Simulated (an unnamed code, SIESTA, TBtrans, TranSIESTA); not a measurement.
# Transport through Cu chain with an N atom bridging one bond, part 3 of 4

Aim: how much does the transmission of Cu chain with an N atom bridging one bond hang on the level of theory, and what does each level cost? The current runs along the third cell vector; the first and last atoms are layers of the leads.

SIESTA 5.4.2, TranSIESTA 5.4.2, TBtrans 5.4.2 and the unnamed code; PBE, numerical atomic orbitals (DZP), PseudoDojo norm-conserving files converted to PSML; other levels are named step by step (the session's first sound run).

So far, conductance (G₀): step 4 (T(E) at 0 V, case PBE, DZP) 0.972; step 7 (case energy shift 0.02 Ry) 1.08. Also open channels of the lead: step 4 1.000.

In doubt: a PseudoDojo file used here is known to give poor structures and forces, which bears on pressures, cells, forces and phonons.

**8. Self-consistent junction, 0 V, case basis TZP, energy shift 0.002 Ry**

This step: PBE, numerical atomic orbitals (TZP), PseudoDojo norm-conserving files converted to PSML; open system by non-equilibrium Green functions (TranSIESTA 5.4.2).

Changed here: basis TZP, energy shift 0.002 Ry. A smaller basis is cheaper as a rule and a larger one more complete; the conductance shows what that is worth. The electrode was run again at this level first.

Contents of DEV.fdf:

```
SystemLabel DEV
NumberOfAtoms 13
NumberOfSpecies 2
%block ChemicalSpeciesLabel
  1 29 Cu
  2 7 N
%endblock ChemicalSpeciesLabel
LatticeConstant 1.0 Ang
%block LatticeVectors
  9.000000 0.000000 0.000000
  0.000000 9.000000 0.000000
  0.000000 0.000000 27.800000
%endblock LatticeVectors
AtomicCoordinatesFormat Ang
%block AtomicCoordinatesAndAtomicSpecies
  4.500000 4.500000 1.150000 1
  4.500000 4.500000 3.450000 1
  4.500000 4.500000 5.750000 1
  4.500000 4.500000 8.050000 1
  4.500000 4.500000 10.350000 1
  4.500000 4.500000 12.650000 1
  5.663063 4.500000 13.900000 2
  4.500000 4.500000 15.150000 1
  4.500000 4.500000 17.450000 1
  4.500000 4.500000 19.750000 1
  4.500000 4.500000 22.050000 1
  4.500000 4.500000 24.350000 1
  4.500000 4.500000 26.650000 1
%endblock AtomicCoordinatesAndAtomicSpecies
XC.Functional GGA
XC.Authors PBE
PAO.BasisSize TZP
PAO.EnergyShift 0.002 Ry
PAO.SplitNorm 0.15
Mesh.Cutoff 300 Ry
ElectronicTemperature 300 K
Spin non-polarized
MaxSCFIterations 200
SCF.MustConverge true
SCF.DM.Tolerance 0.002
SCF.H.Tolerance 0.03 eV
TS.SCF.DM.Tolerance 0.0001
TS.SCF.H.Tolerance 2.205e-04 Ry
SCF.Mixer.Method Pulay
SCF.Mixer.Weight 0.1
SCF.Mixer.History 10
WriteMullikenPop 1
%block kgrid.MonkhorstPack
  1 0 0 0.0
  0 1 0 0.0
  0 0 6 0.0
%endblock kgrid.MonkhorstPack
%block TS.Elecs
  Left
  Right
%endblock TS.Elecs
%block TS.Elec.Left
  HS ELEC.TSHS
  DM-init bulk
  chemical-potential Left
  semi-inf-direction -A3
  electrode-position 1
  bulk true
  Eta 0.0001 eV
  Out-of-core true
  tbt.Out-of-core false
%endblock TS.Elec.Left
%block TS.Elec.Right
  HS ELEC.TSHS
  DM-init bulk
  chemical-potential Right
  semi-inf-direction +A3
  electrode-position end -1
  bulk true
  Eta 0.0001 eV
  Out-of-core true
  tbt.Out-of-core false
%endblock TS.Elec.Right
%block TS.ChemPots
  Left
  Right
%endblock TS.ChemPots
%block TS.ChemPot.Left
  mu V/2
  contour.eq
    begin
      C-Left
      T-Left
    end
%endblock TS.ChemPot.Left
%block TS.Contour.C-Left
  part circle
  from -130.0 eV + V/2 to -10 kT + V/2
  points 40
  method g-legendre
%endblock TS.Contour.C-Left
%block TS.Contour.T-Left
  part tail
  from prev to inf
  points 10
  method g-fermi
%endblock TS.Contour.T-Left
%block TS.ChemPot.Right
  mu -V/2
  contour.eq
    begin
      C-Right
      T-Right
    end
%endblock TS.ChemPot.Right
%block TS.Contour.C-Right
  part circle
  from -130.0 eV - V/2 to -10 kT - V/2
  points 40
  method g-legendre
%endblock TS.Contour.C-Right
%block TS.Contour.T-Right
  part tail
  from prev to inf
  points 10
  method g-fermi
%endblock TS.Contour.T-Right
TS.Elecs.Neglect.Principal true
TS.Contours.Eq.Pole 2.5 eV
%block TS.Contours.nEq
  neq
%endblock TS.Contours.nEq
%block TS.Contour.nEq.neq
  part line
  from -|V|/2 - 5 kT to |V|/2 + 5 kT
  delta 0.02 eV
  method mid-rule
%endblock TS.Contour.nEq.neq
SaveElectrostaticPotential true
DM.UseSaveDM true
SolutionMethod transiesta
TS.Voltage 0 eV
TS.SCF.dQ.Converge false
TS.Contours.nEq.Eta 0.005 eV
```

The run is started by

```
$ OMP_NUM_THREADS=1 mpirun -n 2 siesta DEV.fdf > long.scf0.out
```

The program printed:

```text
[...]
initatomlists: Number of atoms, orbitals, and projectors:     13   317   224
siesta: k-grid: Number of k-points = 4
ts: Voltage                                         =    0.0000 Volts
Attempting to read DM, EDM from TSDE file... Failed...
Attempting to read DM from file... Failed...
InitMesh: MESH = 96 x 96 x 300 = 2764800
[...]
iscf     Eharris(eV)        E_KS(eV)     FreeEng(eV)     dDmax    Ef(eV) dHmax(eV)
[...]
ts-scf:   13   -73878.499111   -73878.398266   -73878.398266  0.008831 -4.983890  0.004219
[...]
ts-q:    80.331    75.352     0.667    75.352     0.667  0.169E-01
ts-scf:   16   -73878.398917   -73878.397782   -73878.397782  0.000089 -4.983890  0.000190
[...]
SCF Convergence by DM+H criterion
max |DM_out - DM_in|         :     0.0000894834
max |H_out - H_in|      (eV) :     0.0001901533
     Q(TS) - Q(dev)          :     0.0168937982
SCF cycle converged after 16 iterations
Total charge                  [Q]  :    233.01689
Excess charge                [dQ]  :  1.68938E-02
siesta:         Total =  -62162.374127
siesta:         Fermi =      -4.983890
dhscf: Vacuum level (max, mean) =    0.587715    0.158295 eV
Job completed
```

The open region is not held to a fixed charge; it ends 0.017 electron over neutrality, which is small. The largest force on an atom between the electrode layers and over 3 Å from them is 1.9 eV/Å, so this geometry lies well off its minimum at this level.

**9. Transmission at zero bias, case basis TZP, energy shift 0.002 Ry**

This step: PBE, numerical atomic orbitals (TZP), PseudoDojo norm-conserving files converted to PSML; open system by non-equilibrium Green functions (TBtrans 5.4.2).

Contents of TBT.fdf:

```
TS.Voltage 0 eV
%block TBT.k
  1 0 0 0.0
  0 1 0 0.0
  0 0 1 0.0
%endblock TBT.k
%block TBT.Contour.line
  from -2.0125 eV to 2.0125 eV
  delta 0.025 eV
  method mid-rule
%endblock TBT.Contour.line
TBT.T.Bulk true
TBT.DOS.Gf true
TBT.T.Eig 3
TBT.Elecs.Eta 0.0001 eV
TBT.DOS.A true
TBT.Current.Orb true
%include DEV.fdf
```

The run is started by

```
$ OMP_NUM_THREADS=1 mpirun -n 2 tbtrans TBT.fdf > long.tbt0.out
```

The program printed:

```text
[set-up: chosen lines alone; mixer, timer, moment and ruler lines and repeats of a warning are left out throughout]
                           *  WELCOME TO TBtrans  *
reinit: Reading from file TBT.fdf
reinit: System Label: DEV
tbt: Number of transport k-points = 1
tbt: Electronic temperature (reference)             =  300.0000 K
tbt: No applied bias
tbt:           >> Electrodes <<
tbt: >> Left
tbt:   Chemical shift                               =    0.000000 eV
tbt:   Electronic temperature                       =  300.000000 K
[...]
tbt:   Chemical shift                               =    0.000000 eV
tbt:   Electronic temperature                       =  300.000000 K
tbt:   Electrode self-energy imaginary Eta          =  0.1000E-03 eV
ts:              >> TBtrans contour <<
 Left principal cell is perfect!
 Right principal cell is perfect!
Region (5): [A]-device
  [ 5 -- 9 ]
  [ 1 -- 4 ]
  [ 5 -- 9 ]
  [ 10 -- 13 ]
  [ 5 -- 9 ]
Region (2): [TRI] device region
tbt: Estimated file size of DEV.TBT.nc: 7.688 MB
[...]
Currents (ensure entire Fermi function window):
Left -> Right, V [V] / I [A]:  0.00000     V /  0.00000     A
Left -> Right, V [V] / P [W]:  0.00000     V /  0.00000     W
```

One spin. Transmission against energy, zero at the Fermi level:

energy (eV), transmission and a bar:
```
   -2.000       0.17 ####
   -1.900       0.03 #
   -1.800       0.00 
   -1.700       1.07 #########################
   -1.675       1.28 ##############################
   -1.600       1.18 ############################
   -1.500       1.03 ########################
   -1.400       0.95 ######################
   -1.300       0.93 ######################
   -1.200       0.95 ######################
   -1.125       1.28 ##############################
   -1.100       1.02 ########################
   -1.000       0.80 ###################
   -0.900       1.07 #########################
   -0.875       1.16 ###########################
   -0.800       1.01 ########################
   -0.700       1.00 #######################
   -0.600       1.01 ########################
   -0.500       1.02 ########################
   -0.400       1.03 ########################
   -0.300       1.04 ########################
   -0.200       1.04 ########################
   -0.100       1.00 #######################
    0.000       0.89 #####################
    0.100       0.84 ####################
    0.200       0.79 ###################
    0.300       0.74 #################
    0.400       0.68 ################
    0.500       0.62 ##############
    0.600       0.55 #############
    0.700       0.49 ###########
    0.800       0.42 ##########
    0.900       0.36 ########
    1.000       0.31 #######
    1.100       0.26 ######
    1.200       0.23 #####
    1.300       0.19 ####
    1.400       0.17 ####
    1.500       0.14 ###
    1.600       0.13 ###
    1.700       0.11 ###
    1.800       0.10 ##
    1.900       0.09 ##
    2.000       0.09 ##
```

The conductance is 0.896 G0, 7.9 % under that of the case PBE, DZP.

**10. The junction at zero bias, case basis SZ**

This step: PBE, numerical atomic orbitals (SZ), PseudoDojo norm-conserving files converted to PSML; open system by non-equilibrium Green functions (TranSIESTA 5.4.2).

Changed here: basis SZ. A smaller basis is cheaper as a rule and a larger one more complete; the conductance shows what that is worth. The electrode was run again at this level first.

Changes to DEV.fdf since step 8:

```diff
@@ -31,4 +31,4 @@
 XC.Authors PBE
-PAO.BasisSize TZP
-PAO.EnergyShift 0.002 Ry
+PAO.BasisSize SZ
+PAO.EnergyShift 0.01 Ry
 PAO.SplitNorm 0.15
```

The run is started by

```
$ OMP_NUM_THREADS=1 mpirun -n 2 siesta DEV.fdf > sz.scf0.out
```

The program printed:

```text
[...]
initatomlists: Number of atoms, orbitals, and projectors:     13   124   224
siesta: k-grid: Number of k-points = 4
ts: Voltage                                         =    0.0000 Volts
Attempting to read DM, EDM from TSDE file... Failed...
Attempting to read DM from file... Failed...
InitMesh: MESH = 96 x 96 x 300 = 2764800
[...]
iscf     Eharris(eV)        E_KS(eV)     FreeEng(eV)     dDmax    Ef(eV) dHmax(eV)
[...]
ts-scf:   11   -74096.698498   -74096.697609   -74096.697609  0.004101 -0.223673  0.071045
[...]
ts-q:    80.803    75.780     0.227    75.780     0.227  0.356E-01
ts-scf:   14   -74096.696624   -74096.696637   -74096.696637  0.000079 -0.223673  0.000834
[...]
SCF Convergence by DM+H criterion
max |DM_out - DM_in|         :     0.0000785126
max |H_out - H_in|      (eV) :     0.0008337521
     Q(TS) - Q(dev)          :     0.0356397515
SCF cycle converged after 14 iterations
Total charge                  [Q]  :    233.03564
Excess charge                [dQ]  :  3.56398E-02
siesta:         Total =  -62108.175388
siesta:         Fermi =      -0.223673
dhscf: Vacuum level (max, mean) =    1.309857    0.150226 eV
Job completed
```

The open region is not held to a fixed charge; it ends 0.036 electron over neutrality, which can shift levels. The largest force on an atom between the electrode layers and over 3 Å from them is 4.0 eV/Å, so this geometry lies far from its minimum at this level.

**11. T(E) at 0 V, case basis SZ**

This step: PBE, numerical atomic orbitals (SZ), PseudoDojo norm-conserving files converted to PSML; open system by non-equilibrium Green functions (TBtrans 5.4.2).

TBT.fdf is that of step 9.

The run is started by

```
$ OMP_NUM_THREADS=1 mpirun -n 2 tbtrans TBT.fdf > sz.tbt0.out
```

The program printed:

```text
[set-up: chosen lines alone; mixer, timer, moment and ruler lines and repeats of a warning are left out throughout]
                           *  WELCOME TO TBtrans  *
reinit: Reading from file TBT.fdf
reinit: System Label: DEV
tbt: Number of transport k-points = 1
tbt: Electronic temperature (reference)             =  300.0000 K
tbt: No applied bias
tbt:           >> Electrodes <<
tbt: >> Left
tbt:   Chemical shift                               =    0.000000 eV
tbt:   Electronic temperature                       =  300.000000 K
[...]
tbt:   Chemical shift                               =    0.000000 eV
tbt:   Electronic temperature                       =  300.000000 K
tbt:   Electrode self-energy imaginary Eta          =  0.1000E-03 eV
ts:              >> TBtrans contour <<
 Left principal cell is perfect!
 Right principal cell is perfect!
Region (5): [A]-device
  [ 5 -- 9 ]
  [ 1 -- 4 ]
  [ 5 -- 6 ]
  [ 10 -- 13 ]
  [ 8 -- 9 ]
Region (2): [TRI] device region
tbt: Estimated file size of DEV.TBT.nc: 1.016 MB
[...]
Currents (ensure entire Fermi function window):
Left -> Right, V [V] / I [A]:  0.00000     V /  0.00000     A
Left -> Right, V [V] / P [W]:  0.00000     V /  0.00000     W
```

One spin. The transmission by energy, zero at the Fermi level:

| energy (eV) | transmission |
| --- | --- |
| -2.000 | 0.625 |
| -1.900 | 0.542 |
| -1.800 | 0.416 |
| -1.700 | 0.300 |
| -1.600 | 0.160 |
| -1.500 | 0.181 |
| -1.400 | 0.346 |
| -1.300 | 0.465 |
| -1.200 | 0.557 |
| -1.100 | 0.624 |
| -1.000 | 0.670 |
| -0.900 | 0.700 |
| -0.800 | 0.719 |
| -0.700 | 0.730 |
| -0.600 | 0.736 |
| -0.500 | 0.743 |
| -0.400 | 0.753 |
| -0.300 | 0.771 |
| -0.275 | 1.15 |
| -0.200 | 0.760 |
| -0.100 | 0.786 |
| -0.050 | 0.827 |
| 0.000 | 0.629 |
| 0.100 | 0.547 |
| 0.200 | 0.501 |
| 0.300 | 0.458 |
| 0.400 | 0.416 |
| 0.500 | 0.377 |
| 0.600 | 0.339 |
| 0.700 | 0.305 |
| 0.800 | 0.275 |
| 0.900 | 0.248 |
| 1.000 | 0.224 |
| 1.100 | 0.204 |
| 1.200 | 0.187 |
| 1.300 | 0.173 |
| 1.400 | 0.161 |
| 1.500 | 0.151 |
| 1.600 | 0.144 |
| 1.700 | 0.138 |
| 1.800 | 0.133 |
| 1.900 | 0.131 |
| 2.000 | 0.129 |

The conductance is 0.678 G0, 30 % under that of the case PBE, DZP.

**12. The junction at zero bias, case basis TZP**

This step: PBE, numerical atomic orbitals (TZP), PseudoDojo norm-conserving files converted to PSML; open system by non-equilibrium Green functions (TranSIESTA 5.4.2).

Changed here: basis TZP. A smaller basis is cheaper as a rule and a larger one more complete; the conductance shows what that is worth. The electrode was run again at this level first.

Changes to DEV.fdf since step 10:

```diff
@@ -31,3 +31,3 @@
 XC.Authors PBE
-PAO.BasisSize SZ
+PAO.BasisSize TZP
 PAO.EnergyShift 0.01 Ry
```

The run is started by

```
$ OMP_NUM_THREADS=1 mpirun -n 2 siesta DEV.fdf > tzp.scf0.out
```

The program printed:

```text
[...]
initatomlists: Number of atoms, orbitals, and projectors:     13   317   224
siesta: k-grid: Number of k-points = 4
ts: Voltage                                         =    0.0000 Volts
Attempting to read DM, EDM from TSDE file... Failed...
Attempting to read DM from file... Failed...
InitMesh: MESH = 96 x 96 x 300 = 2764800
[...]
iscf     Eharris(eV)        E_KS(eV)     FreeEng(eV)     dDmax    Ef(eV) dHmax(eV)
[...]
ts-scf:   12   -73893.979548   -73893.942862   -73893.942862  0.001287 -4.132377  0.015012
[...]
ts-q:    80.538    75.531     0.478    75.531     0.478  0.242E-01
ts-scf:   15   -73893.937518   -73893.937573   -73893.937573  0.000002 -4.132377  0.000040
[...]
SCF Convergence by DM+H criterion
max |DM_out - DM_in|         :     0.0000023528
max |H_out - H_in|      (eV) :     0.0000404608
     Q(TS) - Q(dev)          :     0.0241768545
SCF cycle converged after 15 iterations
Total charge                  [Q]  :    233.02418
Excess charge                [dQ]  :  2.41769E-02
siesta:         Total =  -62144.269483
siesta:         Fermi =      -4.132377
dhscf: Vacuum level (max, mean) =    0.901791    0.188288 eV
Job completed
```

The open region is not held to a fixed charge; it ends 0.024 electron over neutrality, which is small. The largest force on an atom between the electrode layers and over 3 Å from them is 1.1 eV/Å, so this geometry lies well off its minimum at this level.

**13. T(E) at 0 V, case basis TZP**

This step: PBE, numerical atomic orbitals (TZP), PseudoDojo norm-conserving files converted to PSML; open system by non-equilibrium Green functions (TBtrans 5.4.2).

TBT.fdf is that of step 11.

The run is started by

```
$ OMP_NUM_THREADS=1 mpirun -n 2 tbtrans TBT.fdf > tzp.tbt0.out
```

The program printed:

```text
[set-up: chosen lines alone; mixer, timer, moment and ruler lines and repeats of a warning are left out throughout]
                           *  WELCOME TO TBtrans  *
reinit: Reading from file TBT.fdf
reinit: System Label: DEV
tbt: Number of transport k-points = 1
tbt: Electronic temperature (reference)             =  300.0000 K
tbt: No applied bias
tbt:           >> Electrodes <<
tbt: >> Left
tbt:   Chemical shift                               =    0.000000 eV
tbt:   Electronic temperature                       =  300.000000 K
[...]
tbt:   Chemical shift                               =    0.000000 eV
tbt:   Electronic temperature                       =  300.000000 K
tbt:   Electrode self-energy imaginary Eta          =  0.1000E-03 eV
ts:              >> TBtrans contour <<
 Left principal cell is perfect!
 Right principal cell is perfect!
Region (5): [A]-device
  [ 5 -- 9 ]
  [ 1 -- 4 ]
  [ 5 -- 6 ]
  [ 10 -- 13 ]
  [ 8 -- 9 ]
Region (2): [TRI] device region
tbt: Estimated file size of DEV.TBT.nc: 6.937 MB
[...]
Currents (ensure entire Fermi function window):
Left -> Right, V [V] / I [A]:  0.00000     V /  0.00000     A
Left -> Right, V [V] / P [W]:  0.00000     V /  0.00000     W
```

One spin. Table of transmission by energy, zero at the Fermi level:

energy (eV), transmission and a bar:
```
   -2.000       0.79 ###########
   -1.900       0.25 ###
   -1.800       0.02 
   -1.700       0.01 
   -1.600       0.13 ##
   -1.550       1.37 ####################
   -1.500       1.32 ###################
   -1.400       1.22 #################
   -1.300       1.20 #################
   -1.200       2.09 ##############################
   -1.100       1.59 #######################
   -1.075       1.62 #######################
   -1.000       1.58 #######################
   -0.900       1.47 #####################
   -0.800       1.37 ####################
   -0.700       1.29 ##################
   -0.600       1.19 #################
   -0.500       1.18 #################
   -0.400       1.16 #################
   -0.300       1.15 ################
   -0.200       1.15 ################
   -0.100       1.15 ################
    0.000       0.94 #############
    0.100       0.89 #############
    0.200       0.85 ############
    0.300       0.80 ###########
    0.400       0.75 ###########
    0.500       0.68 ##########
    0.600       0.61 #########
    0.700       0.54 ########
    0.800       0.47 #######
    0.900       0.41 ######
    1.000       0.35 #####
    1.100       0.30 ####
    1.200       0.25 ###
    1.300       0.21 ###
    1.400       0.18 ##
    1.500       0.16 ##
    1.600       0.14 ##
    1.700       0.12 ##
    1.800       0.11 #
    1.900       0.10 #
    2.000       0.09 #
```

The conductance is 0.975 G0, within 0.5 % of that of the case PBE, DZP.

(Part 3 of 4 ends here.)

[Logs are printed without paths, hosts, clocks, repeated set-up lines and the standing remarks that a program may print on its own settings, such as how far it seeks lower states.]

[Hosts, paths, dates, database ids (printed as entryN), source tags and the programs' standing remarks are cut or masked in the printed files.]

[The hand estimate by Mott's formula is printed only where it lies within 25 % of the full integral.]
